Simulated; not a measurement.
# RbCl (001) on TaC(001): work function and capacitance, part 3 of 5

Wanted: Δφ, ε and EOT of RbCl (001) on TaC(001).

Plane-wave DFT, PBEsol-D3(BJ), built-in PAW.

So far, work function, upper face (eV): step 2 (the bare metal) 3.83; step 3 (18 atoms, units 1) 1.58.

### 6. Film on the metal, relaxed, 20 atoms, units 2

System of this step: 2 units of RbCl (001) on TaC(001). The cell holds 20 atoms: 8 Ta, 8 C, 2 Rb and 2 Cl. Its edges and angles: a = 4.653 Å, b = 4.653 Å, c = 30.613 Å, α = 90.0°, β = 90.0°, γ = 90.0°. Regions: metal, 16 atoms (8 Ta and 8 C); film, 4 atoms (2 Rb and 2 Cl). Vacuum lies along c.

The next thickness, treated alike, to see whether the work function has settled and what the added layers screen.

The input, input.yaml:

```yaml
crystal:
  lattice:
    - [4.65276262, 0.0, 0.0]
    - [0.0, 4.65276262, 0.0]
    - [0.0, 0.0, 30.613333961]
  atoms:
    - { symbol: Ta, position: [0.0, 0.5, 0.293989541] }
    - { symbol: Ta, position: [0.5, 0.0, 0.293989541] }
    - { symbol: C, position: [0.0, 0.0, 0.293989541] }
    - { symbol: C, position: [0.5, 0.5, 0.293989541] }
    - { symbol: Ta, position: [0.0, 0.0, 0.3644091167] }
    - { symbol: Ta, position: [0.5, 0.5, 0.3644091167] }
    - { symbol: C, position: [0.0, 0.5, 0.3644091167] }
    - { symbol: C, position: [0.5, 0.0, 0.3644091167] }
    - { symbol: Ta, position: [0.0, 0.5, 0.4348286923] }
    - { symbol: Ta, position: [0.5, 0.0, 0.4348286923] }
    - { symbol: C, position: [0.0, 0.0, 0.4348286923] }
    - { symbol: C, position: [0.5, 0.5, 0.4348286923] }
    - { symbol: Ta, position: [0.0, 0.0, 0.505248268] }
    - { symbol: Ta, position: [0.5, 0.5, 0.505248268] }
    - { symbol: C, position: [0.0, 0.5, 0.505248268] }
    - { symbol: C, position: [0.5, 0.0, 0.505248268] }
    - { symbol: Rb, position: [0.5, 0.5, 0.598540949] }
    - { symbol: Cl, position: [0.0, 0.0, 0.598540949] }
    - { symbol: Rb, position: [0.0, 0.0, 0.706010459] }
    - { symbol: Cl, position: [0.5, 0.5, 0.706010459] }
kpoints:
  mp_grid: { grid: [8, 8, 1] }
hamiltonian:
  xc: pbesol
  dispersion: d3bj
scf:
  occupations: { method: fermi_dirac, width: 0.1 }
  convergence: { dr2_threshold: 1.0e-09 }
efield:
  axis: 3
  dipole_correction: true
  ramp_position: 0.97
  ramp_width: 0.06
relax:
  f_tol: 0.01
  max_steps: 90
  constraints: [{ sites: [0, 1, 2, 3, 4, 5, 6, 7] }]
output:
  dos: { projected: true, e_range: [-8, 6] }
  bader: true
  write_potential: true
  write_density: true
  volumetric_format: npy
  elf: true
```

The run is started by

```
$ dft run input.yaml --threads 4 --pin off --max-ram 12288MiB --backend cpu --events-out ev --progress --plain --runs-dir out
```

Numbers of over 12 decimals in the logs are rounded to 6 here.

The log of the run:

```text
[...]
Crystal: 20 atoms, lattice volume = 662.724 Å³
Basis set: ecut = 420 eV, 12903 PW (Γ), exchange–correlation on 64×64×432 points (8 copies of the dense FFT grid, shifted against one another)
Bands: 104, of which v1, the nominal top of the filled ones, is band 84 counted from 1 (83 counted from 0)
Symmetry: 8 space group operations
[...]
k-points: 15 of 64
[...]
SCF iter   1: F=—  HF=-88997.349063 eV  |F-HF|=—  |Δ(HF+E_count)|=         —  Δρ=6.87e-3  dr2=5.90e-1  ethr=1.77e-3  p=0.129 e·Å  D=3.54e-2 V/Å  ΔV_dip=-1.08 eV  dr2_dipole=4.97e-3  V_vac-E_F(+/−)=2.57/3.66 eV  ⟨swp⟩=10.9  Hψ=7623  notcnv=0  defer=3
[...]
SCF iter  11: F=-88997.241778 eV  HF=-88997.241778 eV  |F-HF|=3.64e-10  |Δ(HF+E_count)|=   2.21e-9  Δρ=1.99e-7  dr2=4.97e-10  ethr=1.00e-12  p=0.212 e·Å  D=5.80e-2 V/Å  ΔV_dip=-1.78 eV  dr2_dipole=8.71e-12  V_vac-E_F(+/−)=1.76/3.53 eV  ⟨swp⟩=15.9  Hψ=11548  notcnv=0
SCF 1 converged in 11 iterations: F = -88997.241778 eV  dr2 = 4.97e-10
[...]
relax step   1: F+E_penalty+E_count = -88997.24177799 eV  Δ(F+E_penalty+E_count) = +0.000e0 eV  max|allowed force component| = 4.461e0 eV/Å  Δτ_max = 0.0000 Å  (11 SCF iters, accepted)
[...]
SCF iter  10: F=-88997.725185 eV  HF=-88997.725185 eV  |F-HF|=1.15e-9  |Δ(HF+E_count)|=   7.92e-9  Δρ=2.01e-7  dr2=9.04e-10  ethr=1.00e-12  p=0.163 e·Å  D=4.46e-2 V/Å  ΔV_dip=-1.36 eV  dr2_dipole=4.44e-12  V_vac-E_F(+/−)=2.14/3.51 eV  ⟨swp⟩=13.8  Hψ=10969  notcnv=0
SCF 2 converged in 10 iterations: F = -88997.725185 eV  dr2 = 9.04e-10
[...]
relax step   2: F+E_penalty+E_count = -88997.72518483 eV  Δ(F+E_penalty+E_count) = -4.834e-1 eV  max|allowed force component| = 1.479e0 eV/Å  Δτ_max = 0.1983 Å  (10 SCF iters, accepted)
SCF iter   1: F=—  HF=-88997.834027 eV  |F-HF|=—  |Δ(HF+E_count)|=         —  Δρ=2.07e-3  dr2=2.18e-1  ethr=2.35e-3  p=0.163 e·Å  D=4.46e-2 V/Å  ΔV_dip=-1.36 eV  dr2_dipole=6.97e-2  V_vac-E_F(+/−)=2.12/3.48 eV  ⟨swp⟩=4.1  Hψ=2708  notcnv=0  defer=1
[...]
SCF iter  10: F=-88997.828191 eV  HF=-88997.828191 eV  |F-HF|=1.46e-11  |Δ(HF+E_count)|=   1.85e-9  Δρ=1.45e-7  dr2=2.83e-10  ethr=1.00e-12  p=0.170 e·Å  D=4.65e-2 V/Å  ΔV_dip=-1.42 eV  dr2_dipole=4.41e-11  V_vac-E_F(+/−)=2.07/3.49 eV  ⟨swp⟩=13.5  Hψ=10837  notcnv=0
SCF 3 converged in 10 iterations: F = -88997.828191 eV  dr2 = 2.83e-10
relax step   3: F+E_penalty+E_count = -88997.82819145 eV  Δ(F+E_penalty+E_count) = -1.030e-1 eV  max|allowed force component| = 3.572e-1 eV/Å  Δτ_max = 0.0879 Å  (10 SCF iters, accepted)
[...]
relax step   4: F+E_penalty+E_count = -88997.83906396 eV  Δ(F+E_penalty+E_count) = -1.087e-2 eV  max|allowed force component| = 9.991e-2 eV/Å  Δτ_max = 0.0310 Å  (9 SCF iters, accepted)
[...]
relax step   5: F+E_penalty+E_count = -88997.83995031 eV  Δ(F+E_penalty+E_count) = -8.863e-4 eV  max|allowed force component| = 2.259e-2 eV/Å  Δτ_max = 0.0157 Å  (8 SCF iters, accepted)
[...]
relax step   6: F+E_penalty+E_count = -88997.84019962 eV  Δ(F+E_penalty+E_count) = -2.493e-4 eV  max|allowed force component| = 1.074e-2 eV/Å  Δτ_max = 0.0126 Å  (7 SCF iters, accepted)
[...]
relax step   7: F+E_penalty+E_count = -88997.84021150 eV  Δ(F+E_penalty+E_count) = -1.188e-5 eV  max|allowed force component| = 1.624e-2 eV/Å  Δτ_max = 0.0038 Å  (6 SCF iters, accepted)
SCF iter   1: F=—  HF=-88997.839385 eV  |F-HF|=—  |Δ(HF+E_count)|=         —  Δρ=3.81e-5  dr2=4.20e-5  ethr=8.42e-8  p=0.162 e·Å  D=4.42e-2 V/Å  ΔV_dip=-1.35 eV  dr2_dipole=4.86e-6  V_vac-E_F(+/−)=2.12/3.48 eV  ⟨swp⟩=2.1  Hψ=2689  notcnv=0
[...]
SCF iter   6: F=-88997.840224 eV  HF=-88997.840224 eV  |F-HF|=9.02e-10  |Δ(HF+E_count)|=   1.14e-8  Δρ=1.57e-7  dr2=2.07e-10  ethr=1.00e-12  p=0.162 e·Å  D=4.43e-2 V/Å  ΔV_dip=-1.36 eV  dr2_dipole=6.69e-13  V_vac-E_F(+/−)=2.12/3.48 eV  ⟨swp⟩=9.5  Hψ=10551  notcnv=0
SCF 8 converged in 6 iterations: F = -88997.840224 eV  dr2 = 2.07e-10
relax step   8: F+E_penalty+E_count = -88997.84022433 eV  Δ(F+E_penalty+E_count) = -1.283e-5 eV  max|allowed force component| = 6.966e-4 eV/Å  Δτ_max = 0.0016 Å  (6 SCF iters, accepted)
[...]
SCF converged after 6 iterations
Free energy (F): -88997.840224 eV
[...]
Internal energy: -88997.605538 eV  (E = F + TS)
E sigma→0 (E₀):  -88997.722881 eV
Entropy (-TS):   -0.234686 eV (-11.734 meV/atom)
Fermi energy:    4.926994 eV
Dipole field:    D = 0.044268 V/Å  (p = 0.162129 e·Å, saw-weighted, corrected)
Work function:   Φ+ = 2.1239 eV   Φ− = 3.4791 eV
[...]
--- Forces (eV/Å), atoms counted from 1 ---
  atom   1  Ta     0.00000000     0.00000000     2.85872742
  atom   2  Ta    -0.00000000     0.00000000     2.85872742
  atom   3  C      0.00000000     0.00000000    -1.67954058
  atom   4  C     -0.00000000     0.00000000    -1.55784990
  atom   5  Ta     0.00000000     0.00000000     0.90637048
  atom   6  Ta    -0.00000000     0.00000000     0.67432363
  atom   7  C     -0.00000000     0.00000000    -2.03061254
  atom   8  C      0.00000000     0.00000000    -2.03061254
  atom   9  Ta     0.00000000     0.00000000    -0.00023952
  atom  10  Ta    -0.00000000     0.00000000    -0.00023952
  atom  11  C     -0.00000000     0.00000000     0.00027443
  atom  12  C      0.00000000     0.00000000     0.00038201
  atom  13  Ta    -0.00000000     0.00000000     0.00042299
  atom  14  Ta     0.00000000     0.00000000     0.00069656
  atom  15  C     -0.00000000     0.00000000    -0.00056473
  atom  16  C      0.00000000     0.00000000    -0.00056473
  atom  17  Rb     0.00000000     0.00000000    -0.00027165
  atom  18  Cl    -0.00000000     0.00000000     0.00018440
  atom  19  Rb     0.00000000     0.00000000     0.00034427
  atom  20  Cl     0.00000000     0.00000000     0.00003852
  max |Σ_I F_I| component: 3.58e-6 eV/Å
--- Band table (eV; the first three rows and the last of 15) ---
  k-point 0: bands = [... 80 lower, 3.0418, 3.3238, 3.4132, 3.9129, 4.2411, 4.2411, 5.0668, 5.0668, ... 16 higher]
  k-point 1: bands = [... 80 lower, 3.1730, 3.2640, 3.5369, 3.6712, 3.7026, 4.7274, 4.8089, 5.1357, ... 16 higher]
  k-point 2: bands = [... 80 lower, 2.9387, 3.5481, 3.9499, 4.1220, 4.2742, 5.0315, 5.2339, 5.3609, ... 16 higher]
  k-point 14: bands = [... 80 lower, 5.3627, 5.6863, 5.6863, 6.0973, 6.1205, 6.1308, 6.1308, 6.3711, ... 16 higher]
--- Relaxed structure (8 steps of the walk, 8 accepted, 0 SCFs on fresh bases) ---
  F+E_penalty+E_count = -88997.84022433 eV   max|allowed force component| = 6.966e-4 eV/Å
  atoms:
    - { symbol: Ta, position: [0.0, 0.5, 0.293989541] }
    - { symbol: Ta, position: [0.5, 0.0, 0.293989541] }
    - { symbol: C, position: [0.0, 0.0, 0.293989541] }
    - { symbol: C, position: [0.5, 0.5, 0.293989541] }
    - { symbol: Ta, position: [0.0, 0.0, 0.364409] }
    - { symbol: Ta, position: [0.5, 0.5, 0.364409] }
    - { symbol: C, position: [0.0, 0.5, 0.364409] }
    - { symbol: C, position: [0.5, 0.0, 0.364409] }
    - { symbol: Ta, position: [0, 0.5, 0.434008] }
    - { symbol: Ta, position: [0.5, 0.0, 0.434008] }
    - { symbol: C, position: [0, 0.0, 0.436428] }
    - { symbol: C, position: [0.5, 0.5, 0.435370] }
    - { symbol: Ta, position: [0, 0.0, 0.503984] }
    - { symbol: Ta, position: [0.5, 0.5, 0.500517] }
    - { symbol: C, position: [0, 0.5, 0.507300] }
    - { symbol: C, position: [0.5, 0.0, 0.507300] }
    - { symbol: Rb, position: [0.5, 0.5, 0.603612] }
    - { symbol: Cl, position: [0, 0.0, 0.597346] }
    - { symbol: Rb, position: [0, 0.0, 0.701905] }
    - { symbol: Cl, position: [0.5, 0.5, 0.706013] }
--- Bader charges: 20 sites ---
  site symbol  charge [e]  shift [e]
     0     Ta      1.7638     0.0037
     1     Ta      1.7638     0.0037
     2      C     -1.7669     0.0038
     3      C     -1.7641     0.0038
     4     Ta      1.8058     0.0044
     5     Ta      1.8109     0.0042
     6      C     -1.8251     0.0040
     7      C     -1.8251     0.0040
     8     Ta      1.7858     0.0044
     9     Ta      1.7858     0.0044
    10      C     -1.8490     0.0037
    11      C     -1.8248     0.0029
    12     Ta      1.9043     0.0030
    13     Ta      1.7089     0.0022
    14      C     -1.7320     0.0039
    15      C     -1.7319     0.0039
    16     Rb      0.7932     0.0000
    17     Cl     -0.8057     0.0000
    18     Rb      0.8450     0.0000
    19     Cl     -0.8427     0.0000
  estimated error of the sums over rays = 8.3e-4 e
```

The job ended after 5 min (4 threads of Arm Neoverse V1, shared host; peak memory 2.2 GiB).

The steps of the relaxation:

```csv
step,energy less that of the first step (eV),largest force component (eV/Å)
1,0.0000,4.4609
2,-0.4834,1.4791
3,-0.5864,0.3572
4,-0.5973,0.0999
5,-0.5982,0.0226
6,-0.5984,0.0107
7,-0.5984,0.0162
8,-0.5984,0.0007
```

Forces are held to the 8 operations that the run works with; a distortion that breaks them can't arise in this run.

The atoms that moved most (Å):

```csv
atom,dx,dy,dz,length
Rb17,0.000,0.000,0.155,0.155
Ta14,0.000,0.000,-0.145,0.145
Rb19,0.000,0.000,-0.126,0.126
C15,0.000,0.000,0.063,0.063
C16,0.000,0.000,0.063,0.063
C11,0.000,0.000,0.049,0.049
Ta13,0.000,0.000,-0.039,0.039
Cl18,0.000,0.000,-0.037,0.037
```

Numbers from this step:

```
energy at zero smearing        : -88997.7229 eV
work function, upper face      : 2.124 eV
work function, lower face      : 3.479 eV
dipole along the normal        : 0.1621 e·Å
step between the vacuum levels : -1.355 eV
```

The density of states has structure finer than the step of the table below, so its rows give means over 0.5 eV, whole bins alone (the curve runs from -8 to 2 eV). Peaks (eV: height): -5.02: 25.0, -4.60: 26.4, -4.53: 38.3, -4.35: 48.2, -3.33: 16.8, 1.89: 13.7.

Table of density of states by energy, zero at the Fermi level; means over each step:

```csv
energy (eV),density of states (states/eV a cell)
-7.5,2.12
-7.0,3.24
-6.5,5.97
-6.0,6.49
-5.5,7.40
-5.0,17.2
-4.5,32.1
-4.0,15.2
-3.5,12.0
-3.0,10.9
-2.5,6.01
-2.0,2.47
-1.5,3.64
-1.0,4.35
-0.5,3.55
0.0,7.08
0.5,9.43
1.0,8.77
1.5,9.70
```

Projected DOS per atom over height of the atomic layer and energy from the Fermi level. Layers: Ta2C2 Ta2C2 Ta2C2 Ta2C2 RbCl RbCl from below.

Ten even steps from '_' (0.00 states/eV) to '@' (3.29 states/eV), each cell a mean:
```
........__..
::......____
........____
::......____
........____
____________
____________
____________
____________
..__________
..____::____
--....--..__
::....::____
--::::::--@@
..----::%%@@
..----..==__
........____
......______
__....______
__....______
____________
____________
```
Columns: height of the atomic layer (Å) from 9 to 21.6 (not evenly spaced); rows upwards: energy from the Fermi level (eV) from -7.95 to 1.95.

Electrostatic potential energy in the ca plane at fractional y = 0.000, with atoms of Ta and C and Cl and Rb within 0.2 Å of it. With pseudopotentials it is smooth inside the atoms' cores, unlike the true potential.

Ten even steps from '0' (-71 eV) to '9' (8 eV), each cell a mean:
```
99999999999999999999831487510258841487400268
99999999999999999999987898754579987898644579
99999999999999999999998999887899988999888899
99999999999999999999866789988999866789998999
99999999999999999998631368864688522468864699
99999999999999999997400158710377400158720289
99999999999999999997510258831487410268841489
99999999999999999998754578987898754579987899
99999999999999999999887899988899887899988999
99999999999999999999998999866789988999766789
99999999999999999999964688632368864688522478
99999999999999999999720377400158720277300158
```
Columns run along c (16.0 Å, from fractional 0.03 to 0.56 of the cell; values clipped at the 3rd and 97th percentile), rows up along a (4.7 Å). Atoms in or near the plane, at fractional coordinates: Ta at (0.29, 0.50), C at (0.29, 0.00), Ta at (0.36, 0.00), C at (0.36, 0.50), Ta at (0.43, 0.50), C at (0.44, 0.00), Ta at (0.50, 0.00), C at (0.51, 0.50).

ELF in the ca plane at fractional y = 0.000, with atoms of Ta and C and Cl and Rb within 0.2 Å of it. It is the smooth field of the valence electrons, not physical close to the nuclei.

Values, 7 rows by 16 columns, each cell a mean:
```
0.00 0.00 0.00 0.00 0.00 0.03 0.30 0.71 0.63 0.44 0.57 0.46 0.60 0.51 0.57 0.37
0.00 0.00 0.00 0.00 0.00 0.03 0.19 0.41 0.40 0.29 0.34 0.31 0.40 0.31 0.36 0.27
0.00 0.00 0.00 0.00 0.00 0.02 0.08 0.44 0.53 0.54 0.67 0.41 0.59 0.38 0.68 0.68
0.00 0.00 0.00 0.00 0.00 0.02 0.07 0.55 0.44 0.58 0.42 0.52 0.41 0.49 0.41 0.68
0.00 0.00 0.00 0.00 0.00 0.03 0.10 0.34 0.43 0.48 0.65 0.34 0.48 0.32 0.67 0.60
0.00 0.00 0.00 0.00 0.00 0.03 0.24 0.57 0.55 0.28 0.37 0.35 0.55 0.36 0.40 0.21
0.00 0.00 0.00 0.00 0.00 0.02 0.31 0.66 0.53 0.49 0.48 0.50 0.46 0.55 0.47 0.43
```
Columns run along c (16.0 Å, from fractional 0.03 to 0.56 of the cell), rows up along a (4.7 Å). Atoms in or near the plane, at fractional coordinates: Ta at (0.29, 0.50), C at (0.29, 0.00), Ta at (0.36, 0.00), C at (0.36, 0.50), Ta at (0.43, 0.50), C at (0.44, 0.00), Ta at (0.50, 0.00), C at (0.51, 0.50).

Valence density in the ca plane at fractional y = 0.000, with atoms of Ta and C and Cl and Rb within 0.2 Å of it. It is the smooth field of the valence electrons, not physical close to the nuclei.

Ten even steps from '0' (0.0 e/Å³) to '9' (4.3 e/Å³), each cell a mean:
```
33212799611233214999400123232000134441000000
22101355200122111464100012321000023320000000
11000011000011000111000000100000000100000000
22100111000122100111000000000000000000000000
88411232112697311232100000000000000000000000
99721333214989611333200000000000000000000000
99621233213899511233100000000000000000000000
55210122101364100121100000000000000000000000
11000011000011000011000000000000000000000000
11100122100111100122000001110000012210000000
22111598411232112797200023331000134431000000
33213889721334324989510132032000143342000000
```
Columns run along c (16.0 Å, from fractional 0.29 to 0.81 of the cell), rows up along a (4.7 Å). Atoms in or near the plane, at fractional coordinates: Ta at (0.29, 0.50), C at (0.29, 0.00), Ta at (0.36, 0.00), C at (0.36, 0.50), Ta at (0.43, 0.50), C at (0.44, 0.00), Ta at (0.50, 0.00), C at (0.51, 0.50), Cl at (0.60, 0.00), Rb at (0.70, 0.00).

The relaxation took 8 steps and lowered the energy by 0.60 eV; the largest force on the free atoms ends at 7.0e-4 eV/Å.

The work function is now 2.12 eV, -1.71 eV from the bare metal.

### 7. Atoms held, 20 atoms, units 2, field 0.1 V/Å

The input, input.yaml:

```yaml
crystal:
  lattice:
    - [4.65276262, 0.0, 0.0]
    - [0.0, 4.65276262, 0.0]
    - [0.0, 0.0, 30.613333961]
  atoms:
    - { symbol: Ta, position: [0.0, 0.5, 0.293989541] }
    - { symbol: Ta, position: [0.5, 0.0, 0.293989541] }
    - { symbol: C, position: [0.0, 0.0, 0.293989541] }
    - { symbol: C, position: [0.5, 0.5, 0.293989541] }
    - { symbol: Ta, position: [0.0, 0.0, 0.3644091167] }
    - { symbol: Ta, position: [0.5, 0.5, 0.3644091167] }
    - { symbol: C, position: [0.0, 0.5, 0.3644091167] }
    - { symbol: C, position: [0.5, 0.0, 0.3644091167] }
    - { symbol: Ta, position: [0.0, 0.5, 0.4340083333] }
    - { symbol: Ta, position: [0.5, 0.0, 0.4340083333] }
    - { symbol: C, position: [0.0, 0.0, 0.4364278368] }
    - { symbol: C, position: [0.5, 0.5, 0.4353703842] }
    - { symbol: Ta, position: [0.0, 0.0, 0.5039839288] }
    - { symbol: Ta, position: [0.5, 0.5, 0.5005170112] }
    - { symbol: C, position: [0.0, 0.5, 0.507300028] }
    - { symbol: C, position: [0.5, 0.0, 0.507300028] }
    - { symbol: Rb, position: [0.5, 0.5, 0.6036123595] }
    - { symbol: Cl, position: [0.0, 0.0, 0.5973460307] }
    - { symbol: Rb, position: [0.0, 0.0, 0.7019054401] }
    - { symbol: Cl, position: [0.5, 0.5, 0.7060125031] }
kpoints:
  mp_grid: { grid: [8, 8, 1] }
hamiltonian:
  xc: pbesol
  dispersion: d3bj
scf:
  occupations: { method: fermi_dirac, width: 0.1 }
  convergence: { dr2_threshold: 1.0e-10 }
efield:
  axis: 3
  dipole_correction: true
  ramp_position: 0.97
  ramp_width: 0.06
  amplitude: 0.1
output:
  write_potential: true
  write_density: true
  volumetric_format: npy
```

The log of the run:

```text
[...]
Crystal: 20 atoms, lattice volume = 662.724 Å³
Basis set: ecut = 420 eV, 12903 PW (Γ)
Bands: 104, of which v1, the nominal top of the filled ones, is band 84 counted from 1 (83 counted from 0)
Symmetry: 8 space group operations
[...]
k-points: 15 of 64
[...]
k-point 0: bands = [... 80 lower, 2.9527, 3.2331, 3.3284, 3.8241, 4.1532, 4.1532, 4.9777, 4.9777, ... 16 higher]
  k-point 1: bands = [... 80 lower, 3.0851, 3.1757, 3.4482, 3.5823, 3.6149, 4.6389, 4.7211, 5.0461, ... 16 higher]
  k-point 2: bands = [... 80 lower, 2.8496, 3.4595, 3.8610, 4.0328, 4.1858, 4.9382, 5.1453, 5.2701, ... 16 higher]
  k-point 14: bands = [... 80 lower, 5.2840, 5.5834, 5.5834, 6.0089, 6.0320, 6.0426, 6.0426, 6.2916, ... 16 higher]
[key lines of the parts left out:]
SCF converged after 15 iterations
Free energy (F): -88997.864635 eV
Fermi energy:    4.837512 eV
Dipole field:    D = 0.088856 V/Å  (p = 0.325430 e·Å, saw-weighted, corrected)
```

The job ended after 87 s (4 threads; peak memory 2.2 GiB; 5.8 min of CPU time).

The dipole is 0.325 e·Å.

### 8. Single point, 20 atoms, units 2, field -0.1 V/Å

Changes to input.yaml since step 7:

```diff
@@ -39,3 +39,3 @@
   ramp_width: 0.06
-  amplitude: 0.1
+  amplitude: -0.1
 output:
```

The log of the run:

```text
[...]
Crystal: 20 atoms, lattice volume = 662.724 Å³
Basis set: ecut = 420 eV, 12903 PW (Γ)
Bands: 104, of which v1, the nominal top of the filled ones, is band 84 counted from 1 (83 counted from 0)
Symmetry: 8 space group operations
[...]
k-points: 15 of 64
[...]
k-point 0: bands = [... 80 lower, 3.1267, 3.4105, 3.4938, 3.9973, 4.3247, 4.3247, 5.1517, 5.1517, ... 16 higher]
  k-point 1: bands = [... 80 lower, 3.2567, 3.3481, 3.6213, 3.7557, 3.7861, 4.8112, 4.8923, 5.2211, ... 16 higher]
  k-point 2: bands = [... 80 lower, 3.0237, 3.6324, 4.0343, 4.2067, 4.3583, 5.1196, 5.3182, 5.4467, ... 16 higher]
  k-point 14: bands = [... 80 lower, 5.4373, 5.7850, 5.7850, 6.1814, 6.2047, 6.2146, 6.2146, 6.4461, ... 16 higher]
[key lines of the parts left out:]
SCF converged after 17 iterations
Free energy (F): -88997.832229 eV
Fermi energy:    5.011957 eV
Dipole field:    D = -0.000506 V/Å  (p = -0.001852 e·Å, saw-weighted, corrected)
```

The job ended after 98 s (4 threads; peak memory 2.2 GiB).

The dipole is -0.00185 e·Å.

(Continued in part 4 of 5.)

[Logs are printed without paths, hosts, clocks, repeated set-up lines and the standing remarks that a program may print on its own settings, such as how far it seeks lower states.]

[Hosts, paths, dates, database ids (printed as entryN), source tags and the programs' standing remarks are cut or masked in the printed files.]

[Maps of the electrostatic potential energy from the program leave out the sawtooth potential of an applied field or a dipole correction, so their vacuum need not be flat; planar profiles and work functions include it.]
